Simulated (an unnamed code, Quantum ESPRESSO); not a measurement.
# Calculated records

## Mode couplings of HfMo in the B2 ordering in a second program

The structure is cubic, space group Pm-3m (No. 221). Conventional cell: a = 3.324 Å, b = 3.324 Å, c = 3.324 Å, α = 90.00°, β = 90.00°, γ = 90.00°. Nearest to Hf lie 8 Mo at 2.88 Å. Nearest to Mo lie 8 Hf at 2.88 Å. Farther neighbours are not listed.

- method: DFT PBE, scalar-relativistic, plane waves, PAW (and 1 further level or step)
- program: the unnamed code and Quantum ESPRESSO 7.5
- settings of one run: cutoff 420 eV, 6×6×6 k-mesh, Fermi-Dirac occupations, smearing width 0.1 eV, 8×8×8 scattering mesh, electron occupations off, 2×2×2 q-mesh
- notes: The structure was built from a prototype and need not be the compound’s stable phase. The resistivity is not converged: the component that moves most changes by 31 % between the two finest meshes at 300 K. No spin–orbit coupling, which matters for Hf. The structure is a hand-built model. In the run quoted no mode is imaginary at the wavevectors of the 2×2×2 mesh; wavevectors off that mesh are interpolated. Only scattering by harmonic phonons counts; impurities, grain boundaries and thermal expansion are left out. The structure was built by hand as an ordered model, and its stability against other phases was not tested.
- run: PBE, q 2×2×2, k 6×6×6, scattering 8×8×8 (Fermi–Dirac smearing of 0.1 eV)
- coupling constant λ: 1.13
- log mean phonon energy ħω_log: 14.0 meV
- states at the Fermi level: 1.72 states/eV/spin/cell
- resistivity at 300 K: 19.1 μΩ cm
- Drude plasma energy: 8.11 eV
- resistivity times mean free path: 4.40 × 10⁻¹⁶ Ω m²
- Hall coefficient at 300 K: 9.1 × 10⁻¹¹ m³/C
- change between its two finest scattering meshes: λ 47 %, resistivity at 300 K 31 %
- time of that run: 41 s
- coupling λ by Gaussian sums at 0.2 eV, Quantum ESPRESSO, GBRV, cutoff 612 eV, q 2×2×2, k 6×6×6: 1.45
- coupling λ by Gaussian sums at 0.2 eV, Quantum ESPRESSO, GBRV, cutoff 476 eV, q 2×2×2, k 6×6×6: 1.49
- coupling λ by Gaussian sums at 0.2 eV, Quantum ESPRESSO, GBRV, cutoff 612 eV, q 2×2×2, k 10×10×10: 2.16

On the last rung that gave a resistivity at the base settings (q 2×2×2, k 6×6×6, scattering 8×8×8), HfMo in the B2 ordering has λ = 1.1 and a phonon-limited resistivity of 19.1 μΩ cm at 300 K. Under gradient-corrected functionals ph.x can misplace modes where the density is low; no frozen-phonon run checks these frequencies.

Measured cost of this study's runs, whether or not they are used above (PBE, HfMo, 2 atoms), on shared hosts:

| program | run | k-mesh | cutoff | q-mesh | dense mesh | hardware | wall time |
| --- | --- | --- | --- | --- | --- | --- | --- |
| unnamed code | SCF | 6×6×6 | 420 eV | – | – | 4 threads of Arm Neoverse V1 | 0.56 s |
| unnamed code | cell relaxation | 10×10×10 | 420 eV | – | – | 4 threads of Arm Neoverse V1 | 5.4 s |
| unnamed code | DFPT phonons and electron-phonon coupling | 6×6×6 | 420 eV | 2×2×2 | 8×8×8 | 4 threads of Arm Neoverse V1 | 41 s |

Each time is that of one step. Some steps read the files of earlier runs, which need not all be listed here.

[Hosts, paths, dates, database ids (printed as entryN), source tags and the programs' standing remarks are cut or masked in the printed files.]
